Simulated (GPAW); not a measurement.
## 1T-SbSCl monolayer: dipole along the normal against field, fitted and tested on a withheld row

System: 1T-SbSCl monolayer, 1 Cl, 1 Sb and 1 S in the cell. Cell as run: a = 3.939, b = 3.939, c = 17.160 Å, angles 90.0, 90.0, 120.0°, 3 atoms. From the study “1T-SbSCl monolayer in an electric field”.

Method: GPAW, PAW setups; layer in a repeated cell with vacuum, relaxation of atoms and in-plane cell; induced dipole against applied field (GPAW 26.7.0). Settings shared by all rows: cutoff 400 eV. The levels nearest the Fermi level on the mesh lie 1.40 eV apart, so the slab is gapped there: the smearing puts the Fermi level inside the gap, and from either face the ionisation energy is the work function plus 0.76 eV. Both are Kohn-Sham levels on the mesh, and semilocal gaps are too small, so the affinity tends to come out too large and the ionisation energy too small. The relaxation of atoms and cell ran in a fully periodic cell without the dipole layer, so the atoms of this polar layer felt a small spurious field. The layer's cell and atoms come from the relaxation; spin-orbit coupling and temperature are left out.

Results; the value marked ? is withheld:

```csv
field (V/Å),dipole along the normal (e·Å)
-0.2,?
-0.1,-0.0011
-0.05,0.0163
0,0.0338
0.05,0.0512
0.1,0.0686
0.2,0.1035
0.3,0.1383
```

**Question.** Choose a law, fit it, and give the withheld dipole along the normal (field = -0.2 V/Å).

**Law.** In a weak field the induced dipole is proportional to the field, so the points should lie on a straight line whose intercept is the permanent dipole. In symbols, p = c0 + c1 F, with dipole along the normal in e·Å.

**Fit.** Least squares on 7 rows: the means are 0.0714286 for F and 0.0586571 for the value; the sums about the means are Sxx = 0.119286 and Sxy = 0.0415764. So c1 = Sxy/Sxx = 0.348545 and c0 = 0.0586571 − c1 × 0.0714286 = 0.033761.

```csv
field (V/Å),computed,fit,computed − fit
-0.1,-0.0011,-0.00109,-0.00001
-0.05,0.0163,0.01633,-0.00003
0,0.0338,0.03376,0.00004
0.05,0.0512,0.05119,0.00001
0.1,0.0686,0.06862,-0.00002
0.2,0.1035,0.10347,0.00003
0.3,0.1383,0.13832,-0.00002
```

The slope, 0.349 e Å²/V, is the response of the cell; times 14.40 eV Å it is a polarisability volume α of 5.02 Å³. Over the cell's area of 13.44 Å², 4πα/A = 4.69 Å, which in a slab model is d (1 − 1/ε).

**Prediction.** At field = -0.2 V/Å the law predicts -0.03595 e·Å. The computed value is -0.0360 e·Å, within one unit of its last digit of the prediction. The row lies beyond the fitted rows, so this is an extrapolation. The miss is of the size of the rounding of the printed values.

Measured cost of this study's runs, whether or not they are used above (GPAW, whole script, PBE, SbSCl, 3 atoms, k-mesh 9×9, cutoff 400 eV): 8 runs, 15 to 36 s each, on 1 thread of Intel Xeon at 2.60GHz (Ice Lake), shared host.

[Logs are printed without paths, hosts, clocks, repeated set-up lines and the standing remarks that a program may print on its own settings, such as how far it seeks lower states.]

[Hosts, paths, dates, database ids (printed as entryN), source tags and the programs' standing remarks are cut or masked in the printed files.]
